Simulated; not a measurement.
## Al(111) + 1 ML N (hollow) / vacuum / Al(111) under bias

Does a monolayer on one electrode make the current depend on the sign of the bias? Case: Al(111) + 1 ML N (hollow) / vacuum / Al(111).

Main program and level: unnamed code; plane-wave DFT, PBE, PAW files; relaxation of a short slab with its outermost layers held; PAW set soft_1, in the first sound run; inputs show where later runs differ.

## Step 1: The starting structure

The cell holds 9 atoms: 8 Al and 1 N. Its edges and angles: a = 2.862 Å, b = 2.862 Å, c = 34.946 Å, α = 90.0°, β = 90.0°, γ = 120.0°. It derives from Al. Vacuum lies along c.

## Step 2: Relaxing the junction's middle

The distances at the junction aren't known in advance. A short slab of four layers a side finds them cheaply; its lowest layers are held, and so are the top ones, which fixes the distance between the electrodes.

Input file input.yaml:

```yaml
crystal:
  lattice:
    - [2.862347037, 0.0, 0.0]
    - [-1.4311735185, 2.4788652485, 0.0]
    - [0.0, 0.0, 34.9461340262]
  atoms:
    - { symbol: Al, position: [0.0, 0.0, 0.1716928114] }
    - { symbol: Al, position: [0.3333333333, 0.6666666667, 0.2385699249] }
    - { symbol: Al, position: [0.6666666667, 0.3333333333, 0.3054470383] }
    - { symbol: Al, position: [0.0, 0.0, 0.3723241517] }
    - { symbol: "N", position: [0.6666666667, 0.3333333333, 0.413059834] }
    - { symbol: Al, position: [0.0, 0.0, 0.5418294426] }
    - { symbol: Al, position: [0.3333333333, 0.6666666667, 0.608706556] }
    - { symbol: Al, position: [0.6666666667, 0.3333333333, 0.6755836694] }
    - { symbol: Al, position: [0.0, 0.0, 0.7424607828] }
kpoints:
  mp_grid: { grid: [10, 10, 1] }
hamiltonian:
  xc: pbe
  pseudopotentials: { kind: paw, paw: { folder: soft_1 } }
scf:
  occupations: { method: fermi_dirac, width: 0.1 }
relax:
  f_tol: 0.03
  max_steps: 80
  constraints: [{ sites: [0, 1, 8, 7] }]
output:
  write_potential: true
  write_density: true
  volumetric_format: npy
```

Launch:

```bash
> dft run input.yaml --threads 8 --pin off --max-ram 14336MiB --backend cpu --events-out ev --progress --plain --runs-dir out
```

Numbers of over 12 decimals in the logs are rounded to 6 here.

The log of the run:

```text
Engine: dft, aarch64-unknown-linux-gnu
Pseudopotentials: kind: paw
Pseudopotential: Al, paw, valence charge 3, recommended cutoff 420 eV (normal), soft_1/Al.paw
Pseudopotential: N, paw, valence charge 5, recommended cutoff 420 eV (normal), soft_1/N.paw
Functional definition: PBE
  parameter kappa = 0.804
  parameter beta = 0.066725
  exchange = pbe_x(kappa = kappa, mu = beta*pi^2/3)
  correlation = pbe_c(beta = beta)
Crystal: 9 atoms, lattice volume = 247.956 Å³
Basis set: ecut = 420 eV, 4869 PW (Γ), exchange–correlation on 40×40×480 points (8 copies of the dense FFT grid, shifted against one another)
Bands: 24, of which v1, the nominal top of the filled ones, is band 15 counted from 1 (14 counted from 0)
Symmetry: 6 space group operations
Space group: P3m1 (ITA 156), of the structure as read, at distance tolerance 6.3e-5 Å
k-points: 14 of 100 (time reversal used)
Non-local potential: Al, projectors of the file, l = 0: 2, l = 1: 2, l = 2: 1
Non-local potential: N, projectors of the file, l = 0: 2, l = 1: 2, l = 2: 1
PAW form: soft (Blöchl's): semilocal exchange-correlation on the pseudo side does not see the compensation charge
PAW one-centre angular grid: Al, 110 points (default); XC on 64 Gauss nodes
PAW one-centre angular grid: N, 110 points (default); XC on 64 Gauss nodes
Initial wavefunctions: pseudopotential atomic-orbital guess
Functional: x = pbe(κ = 0.804, μ = 0.219515), c = pbe(β = 0.066725)
SCF iter   1: F=—  HF=-4684.175398 eV  |F-HF|=—  |Δ(HF+E_count)|=         —  Δρ=6.16e-2  dr2=8.10e1  ethr=3.10e-3  ⟨swp⟩=10.7  Hψ=2409  notcnv=0  defer=2
preconditioner: auto → LDOS  [metal: Δε(μ)=0.090 eV  Ē_g=7.421 eV  σ=0.100 eV  W_gap=0.21  n_scr=20 (ndim 8)  ℏωp=12.5 eV  f_vac=0.286  D(μ)=2.99/eV (n_scr^D=16)  β→1.0]
SCF iter   2: F=—  HF=-4691.225523 eV  |F-HF|=—  |Δ(HF+E_count)|=    7.05e0  Δρ=1.15e-1  dr2=4.35e2  ethr=3.10e-3  ⟨swp⟩=5.6  Hψ=1320  notcnv=0  defer=13  recentre
SCF iter   3: F=—  HF=-4681.313694 eV  |F-HF|=—  |Δ(HF+E_count)|=    9.91e0  Δρ=2.78e-2  dr2=2.59e1  ethr=3.10e-3  ⟨swp⟩=4.3  Hψ=1073  notcnv=0  defer=14
SCF iter   4: F=—  HF=-4680.942851 eV  |F-HF|=—  |Δ(HF+E_count)|=   3.71e-1  Δρ=2.66e-2  dr2=1.75e1  ethr=3.10e-3  ⟨swp⟩=3.3  Hψ=652  notcnv=0  defer=14
SCF iter   5: F=—  HF=-4680.710119 eV  |F-HF|=—  |Δ(HF+E_count)|=   2.33e-1  Δρ=1.27e-2  dr2=5.98e-1  ethr=3.10e-3  ⟨swp⟩=2.1  Hψ=665  notcnv=0  defer=13
SCF iter   6: F=—  HF=-4680.687708 eV  |F-HF|=—  |Δ(HF+E_count)|=   2.24e-2  Δρ=9.77e-3  dr2=6.96e-1  ethr=2.06e-3  ⟨swp⟩=1.3  Hψ=385  notcnv=0  defer=13
SCF iter   7: F=—  HF=-4680.662304 eV  |F-HF|=—  |Δ(HF+E_count)|=   2.54e-2  Δρ=1.72e-3  dr2=1.00e-1  ethr=2.06e-3  ⟨swp⟩=1.2  Hψ=334  notcnv=0  defer=13
SCF iter   8: F=—  HF=-4680.660984 eV  |F-HF|=—  |Δ(HF+E_count)|=   1.32e-3  Δρ=1.33e-3  dr2=5.00e-3  ethr=3.46e-4  ⟨swp⟩=1.0  Hψ=388  notcnv=0  defer=13
SCF iter   9: F=—  HF=-4680.660611 eV  |F-HF|=—  |Δ(HF+E_count)|=   3.73e-4  Δρ=8.43e-4  dr2=2.48e-3  ethr=1.72e-5  ⟨swp⟩=1.7  Hψ=478  notcnv=0  defer=13
SCF iter  10: F=—  HF=-4680.660384 eV  |F-HF|=—  |Δ(HF+E_count)|=   2.27e-4  Δρ=1.51e-4  dr2=3.92e-4  ethr=8.56e-6  ⟨swp⟩=1.7  Hψ=353  notcnv=0  defer=13
SCF iter  11: F=—  HF=-4680.660380 eV  |F-HF|=—  |Δ(HF+E_count)|=   4.24e-6  Δρ=4.94e-5  dr2=2.82e-5  ethr=1.35e-6  ⟨swp⟩=1.9  Hψ=402  notcnv=0  defer=13
SCF iter  12: F=-4680.660378 eV  HF=-4680.660381 eV  |F-HF|=3.02e-6  |Δ(HF+E_count)|=   1.18e-6  Δρ=2.47e-5  dr2=3.46e-6  ethr=7.76e-8  ⟨swp⟩=11.8  Hψ=2717  notcnv=0
SCF 1 converged in 12 iterations: F = -4680.660378 eV  dr2 = 3.46e-6
  greatest PAW one-centre occupation: 0.838 electrons in one spin orbital (limit 2), on the N atom at site 4 (counted from 0), in its partial waves of l = 0
relax step   1: F+E_penalty+E_count = -4680.66037838 eV  Δ(F+E_penalty+E_count) = +0.000e0 eV  max|allowed force component| = 3.798e0 eV/Å  Δτ_max = 0.0000 Å  (12 SCF iters, dr2 threshold 2.25e-5 eV, accepted)
Initial density: handed on by an earlier stage of this run
Initial wavefunctions: those handed on with the density
SCF iter   1: F=—  HF=-4682.317159 eV  |F-HF|=—  |Δ(HF+E_count)|=         —  Δρ=3.36e-2  dr2=1.73e1  ethr=3.10e-3  ⟨swp⟩=4.8  Hψ=1175  notcnv=0  defer=8
preconditioner: auto → LDOS  [metal: Δε(μ)=0.118 eV  Ē_g=7.308 eV  σ=0.100 eV  W_gap=0.28  n_scr=20 (ndim 8)  ℏωp=12.7 eV  f_vac=0.310  D(μ)=3.15/eV (n_scr^D=16)  β→1.0]
SCF iter   2: F=—  HF=-4683.709642 eV  |F-HF|=—  |Δ(HF+E_count)|=    1.39e0  Δρ=6.37e-2  dr2=1.13e2  ethr=3.10e-3  ⟨swp⟩=3.3  Hψ=846  notcnv=0  defer=14  recentre
SCF iter   3: F=—  HF=-4681.747660 eV  |F-HF|=—  |Δ(HF+E_count)|=    1.96e0  Δρ=9.41e-3  dr2=2.54e0  ethr=3.10e-3  ⟨swp⟩=2.8  Hψ=784  notcnv=0  defer=11
SCF iter   4: F=—  HF=-4681.697100 eV  |F-HF|=—  |Δ(HF+E_count)|=   5.06e-2  Δρ=1.39e-3  dr2=2.77e-2  ethr=3.10e-3  ⟨swp⟩=1.0  Hψ=440  notcnv=0  defer=11
SCF iter   5: F=—  HF=-4681.697679 eV  |F-HF|=—  |Δ(HF+E_count)|=   5.80e-4  Δρ=7.44e-4  dr2=2.20e-2  ethr=9.56e-5  ⟨swp⟩=1.5  Hψ=350  notcnv=0  defer=13
SCF iter   6: F=—  HF=-4681.697324 eV  |F-HF|=—  |Δ(HF+E_count)|=   3.55e-4  Δρ=2.10e-4  dr2=2.22e-3  ethr=7.58e-5  ⟨swp⟩=1.1  Hψ=338  notcnv=0  defer=13
SCF iter   7: F=-4681.697246 eV  HF=-4681.697288 eV  |F-HF|=4.20e-5  |Δ(HF+E_count)|=   3.60e-5  Δρ=2.92e-5  dr2=4.37e-5  ethr=3.45e-7  ⟨swp⟩=12.0  Hψ=2994  notcnv=0
SCF 2 converged in 7 iterations: F = -4681.697246 eV  dr2 = 4.37e-5
  Residual-converged pass: ⟨swp⟩=1.0  Hψ=392  notcnv=0  max |occ|·‖R‖ = 7.0e-9 eV (tolerance 1.0e-8 eV)  dr2=4.37e-5  dr2_onsite=4.42e-8  max |Δocc| = 1.8e-10
  greatest PAW one-centre occupation: 0.830 electrons in one spin orbital (limit 2), on the N atom at site 4 (counted from 0), in its partial waves of l = 0
relax step   2: F+E_penalty+E_count = -4681.69724580 eV  Δ(F+E_penalty+E_count) = -1.037e0 eV  max|allowed force component| = 3.885e0 eV/Å  Δτ_max = 0.1918 Å  (7 SCF iters, dr2 threshold 1.00e-4 eV, accepted)
SCF iter   1: F=—  HF=-4683.759381 eV  |F-HF|=—  |Δ(HF+E_count)|=         —  Δρ=2.91e-2  dr2=6.40e0  ethr=3.10e-3  ⟨swp⟩=5.2  Hψ=1388  notcnv=0  defer=3
preconditioner: auto → LDOS  [metal: Δε(μ)=0.075 eV  Ē_g=7.290 eV  σ=0.100 eV  W_gap=0.18  n_scr=20 (ndim 8)  ℏωp=12.5 eV  f_vac=0.318  D(μ)=2.89/eV (n_scr^D=16)  β→1.0]
SCF iter   2: F=—  HF=-4683.970807 eV  |F-HF|=—  |Δ(HF+E_count)|=   2.11e-1  Δρ=5.37e-2  dr2=5.96e1  ethr=3.10e-3  ⟨swp⟩=3.4  Hψ=924  notcnv=0  defer=12  recentre
SCF iter   3: F=—  HF=-4683.244644 eV  |F-HF|=—  |Δ(HF+E_count)|=   7.26e-1  Δρ=1.52e-2  dr2=3.42e0  ethr=3.10e-3  ⟨swp⟩=2.6  Hψ=790  notcnv=0  defer=9
SCF iter   4: F=—  HF=-4683.022862 eV  |F-HF|=—  |Δ(HF+E_count)|=   2.22e-1  Δρ=6.75e-3  dr2=1.22e0  ethr=3.10e-3  ⟨swp⟩=1.9  Hψ=482  notcnv=0  defer=9
SCF iter   5: F=—  HF=-4682.985039 eV  |F-HF|=—  |Δ(HF+E_count)|=   3.78e-2  Δρ=1.88e-3  dr2=1.70e-1  ethr=3.10e-3  ⟨swp⟩=1.0  Hψ=388  notcnv=0  defer=10
SCF iter   6: F=—  HF=-4682.981718 eV  |F-HF|=—  |Δ(HF+E_count)|=   3.32e-3  Δρ=3.78e-4  dr2=7.79e-3  ethr=5.85e-4  ⟨swp⟩=1.4  Hψ=398  notcnv=0  defer=13
SCF iter   7: F=—  HF=-4682.981559 eV  |F-HF|=—  |Δ(HF+E_count)|=   1.59e-4  Δρ=1.06e-4  dr2=2.02e-4  ethr=2.69e-5  ⟨swp⟩=1.3  Hψ=332  notcnv=0  defer=13
SCF iter   8: F=-4682.981502 eV  HF=-4682.981557 eV  |F-HF|=5.48e-5  |Δ(HF+E_count)|=   2.31e-6  Δρ=4.13e-5  dr2=5.68e-5  ethr=3.45e-7  ⟨swp⟩=11.2  Hψ=2976  notcnv=0
SCF 3 converged in 8 iterations: F = -4682.981502 eV  dr2 = 5.68e-5
  greatest PAW one-centre occupation: 0.822 electrons in one spin orbital (limit 2), on the N atom at site 4 (counted from 0), in its partial waves of l = 0
relax step   3: F+E_penalty+E_count = -4682.98150173 eV  Δ(F+E_penalty+E_count) = -1.284e0 eV  max|allowed force component| = 2.694e0 eV/Å  Δτ_max = 0.1950 Å  (8 SCF iters, dr2 threshold 1.00e-4 eV, accepted)
[...]
relax step   4: F+E_penalty+E_count = -4683.52947977 eV  Δ(F+E_penalty+E_count) = -5.480e-1 eV  max|allowed force component| = 4.422e-1 eV/Å  Δτ_max = 0.1925 Å  (5 SCF iters, dr2 threshold 1.00e-4 eV, accepted)
[...]
relax step   5: F+E_penalty+E_count = -4683.54996974 eV  Δ(F+E_penalty+E_count) = -2.049e-2 eV  max|allowed force component| = 1.817e-1 eV/Å  Δτ_max = 0.1945 Å  (6 SCF iters, dr2 threshold 1.22e-5 eV, accepted)
[...]
relax step   6: F+E_penalty+E_count = -4683.55375655 eV  Δ(F+E_penalty+E_count) = -3.787e-3 eV  max|allowed force component| = 3.902e-2 eV/Å  Δτ_max = 0.0258 Å  (5 SCF iters, dr2 threshold 2.06e-6 eV, accepted)
SCF iter   1: F=—  HF=-4683.555418 eV  |F-HF|=—  |Δ(HF+E_count)|=         —  Δρ=1.24e-3  dr2=8.60e-3  ethr=3.86e-4  ⟨swp⟩=2.0  Hψ=840  notcnv=0  defer=12
preconditioner: auto → LDOS  [metal: Δε(μ)=0.084 eV  Ē_g=7.450 eV  σ=0.100 eV  W_gap=0.20  n_scr=20 (ndim 8)  ℏωp=12.6 eV  f_vac=0.327  D(μ)=3.46/eV (n_scr^D=16)  β→1.0]
SCF iter   2: F=—  HF=-4683.555256 eV  |F-HF|=—  |Δ(HF+E_count)|=   1.62e-4  Δρ=9.93e-4  dr2=6.31e-3  ethr=2.96e-5  ⟨swp⟩=2.0  Hψ=679  notcnv=0  defer=12
SCF iter   3: F=—  HF=-4683.553924 eV  |F-HF|=—  |Δ(HF+E_count)|=   1.33e-3  Δρ=9.78e-5  dr2=3.21e-5  ethr=2.17e-5  ⟨swp⟩=2.0  Hψ=473  notcnv=0  defer=12
SCF iter   4: F=—  HF=-4683.554025 eV  |F-HF|=—  |Δ(HF+E_count)|=   1.01e-4  Δρ=2.47e-5  dr2=1.92e-6  ethr=1.11e-7  ⟨swp⟩=2.9  Hψ=619  notcnv=0  defer=12
SCF iter   5: F=—  HF=-4683.554026 eV  |F-HF|=—  |Δ(HF+E_count)|=   5.11e-7  Δρ=5.64e-6  dr2=1.15e-7  ethr=6.62e-9  ⟨swp⟩=2.0  Hψ=536  notcnv=0  defer=12
SCF iter   6: F=-4683.554026 eV  HF=-4683.554026 eV  |F-HF|=2.64e-9  |Δ(HF+E_count)|=   7.33e-8  Δρ=1.31e-6  dr2=1.25e-8  ethr=3.45e-10  ⟨swp⟩=9.9  Hψ=2254  notcnv=0
SCF 7 converged in 6 iterations: F = -4683.554026 eV  dr2 = 1.25e-8
relax step   7: F+E_penalty+E_count = -4683.55402564 eV  Δ(F+E_penalty+E_count) = -2.691e-4 eV  max|allowed force component| = 1.001e-2 eV/Å  Δτ_max = 0.0192 Å  (6 SCF iters, accepted)
NSCF: frozen V_eff on 14 k-points
the band table was solved once a step of the walk had ended and its energy, with any forces and stress, was formed, with the checks that follow a solve (2600 applications of the Hamiltonian). They found nothing against the state; the energy, forces and stress were not computed again (output.eigenvalues in the input reference)
WARN: The output density's exchange-correlation potential varies sharply where the density is thin. Do not read a vacuum level from v_tot or v_xc, or from such a field of the output density. On a cell that repeats whose density bears no net charge and no dipole along the vacuum's axis use v_es (v_loc + v_h of the components); under efield.dipole_correction with no amplitude use v_es + v_field, which holds any externa [...]
SCF converged after 6 iterations
Free energy (F): -4683.554026 eV
Harris-Foulkes:  -4683.554026 eV  (|F-HF|=2.64e-9)
Internal energy: -4683.444482 eV  (E = F + TS)
E sigma→0 (E₀):  -4683.499254 eV
Entropy (-TS):   -0.109544 eV (-12.172 meV/atom)
Fermi energy:    2.632764 eV
--- Per-component energies (eV) ---
  E_band       = -64.001925
  E_kinetic    = 312.459182
  E_local      = -9164.517377  (includes V_loc(G=0)·N_el)
  E_nonlocal   = 118.065074
  E_hartree    = 4513.357197
  E_xc         = -359.827726
  E_vxc        = -306.811100  (∫ρ·V_xc dr)
  E_paw        = -3884.939468  (= ΣΔE_a)
  E_vpaw       = -49.914722  (= ΣTr[D̂ρ^β])
  E_aug_tail   = 0.000907  (compensation charges beyond the density's cutoff)
  E_ewald      = 3781.957729
  E_smearing   = -0.109544  (= −TS)
  E_closure    = -0.000000  (closes the sum)
  Σ components = -4683.554026   (vs F -4683.554026, Δ=0.00e0)
--- Forces (eV/Å), atoms counted from 1 ---
  atom   1  Al     0.00000000    -0.00000000    -0.02401274
  atom   2  Al     0.00000000    -0.00000000     0.03361791
  atom   3  Al     0.00000000     0.00000000    -0.00322456
  atom   4  Al     0.00000000     0.00000000     0.01001461
  atom   5  N      0.00000000    -0.00000000    -0.00611624
  atom   6  Al     0.00000000    -0.00000000    -0.00007533
  atom   7  Al     0.00000000    -0.00000000    -0.00057303
  atom   8  Al    -0.00000000     0.00000000    -0.11808151
  atom   9  Al     0.00000000     0.00000000     0.10858151
  max |Σ_I F_I| component: 1.31e-4 eV/Å
--- Band table (eV; the first three rows and the last of 14) ---
  k-point 0: bands = [... 11 lower, 0.9145, 0.9145, 1.9988, 3.1123, 4.6843, 5.7116, 6.3765, 6.7893, ... 5 higher]
  k-point 1: bands = [... 11 lower, 0.5204, 0.8267, 2.2235, 3.3527, 4.9041, 5.9604, 6.6021, 7.0339, ... 5 higher]
  k-point 2: bands = [... 11 lower, 0.6081, 0.9704, 2.8822, 3.9668, 5.4769, 6.4798, 6.6842, 7.0165, ... 5 higher]
  k-point 13: bands = [... 11 lower, 0.6522, 0.7091, 1.3262, 1.5183, 1.8587, 2.1094, 2.5658, 3.2628, ... 5 higher]
--- Relaxed structure (7 steps of the walk, 7 accepted, 0 SCFs on fresh bases) ---
  F+E_penalty+E_count = -4683.55402564 eV   max|allowed force component| = 1.001e-2 eV/Å
  atoms:
    - { symbol: Al, position: [-2.878355989807818e-17, -1.6447748512725933e-17, 0.1716928114] }
    - { symbol: Al, position: [0.333333, 0.666667, 0.238570] }
    - { symbol: Al, position: [0.666667, 0.333333, 0.306317] }
    - { symbol: Al, position: [-1.3504324840395472e-17, -1.2082252781959453e-17, 0.380692] }
    - { symbol: N, position: [0.666667, 0.333333, 0.390537] }
    - { symbol: Al, position: [-3.263336756814837e-17, -1.7547693561317428e-17, 0.539721] }
    - { symbol: Al, position: [0.333333, 0.666667, 0.607987] }
    - { symbol: Al, position: [0.666667, 0.333333, 0.6755836694] }
    - { symbol: Al, position: [-2.878355989807818e-17, -1.6447748512725933e-17, 0.7424607828] }
```

Wall time 28 s (8 threads of Arm Neoverse N1, shared host); peak memory 0.62 GiB; 96 s of CPU time.

This run has no spin polarisation although its electron count is odd.

The steps of the relaxation:

| step | energy less that of the first step (eV) | largest force component (eV/Å) |
| --- | --- | --- |
| 1 | 0.0000 | 3.7980 |
| 2 | -1.0369 | 3.8851 |
| 3 | -2.3211 | 2.6936 |
| 4 | -2.8691 | 0.4422 |
| 5 | -2.8896 | 0.1817 |
| 6 | -2.8934 | 0.0390 |
| 7 | -2.8936 | 0.0100 |

The run keeps the 6 symmetry operations that it works with, so distortions that break them were not tested.

The atoms that moved most (Å):

| atom | dx | dy | dz | length |
| --- | --- | --- | --- | --- |
| N5 | 0.000 | 0.000 | -0.787 | 0.787 |
| Al4 | 0.000 | 0.000 | 0.292 | 0.292 |
| Al6 | 0.000 | 0.000 | -0.074 | 0.074 |
| Al3 | 0.000 | 0.000 | 0.030 | 0.030 |
| Al7 | 0.000 | 0.000 | -0.025 | 0.025 |

This step gave:

```
free energy             : -4683.5540 eV
energy at zero smearing : -4683.4993 eV
Fermi energy            : 2.633 eV
```

The largest force component on a free atom ends at 0.010 eV/Å, under the tolerance of 0.03, after 7 steps.

(Continued in part 2 of 2.)

[Logs are printed without paths, hosts, clocks, repeated set-up lines and the standing remarks that a program may print on its own settings, such as how far it seeks lower states.]

[Hosts, paths, dates, database ids (printed as entryN), source tags and the programs' standing remarks are cut or masked in the printed files.]
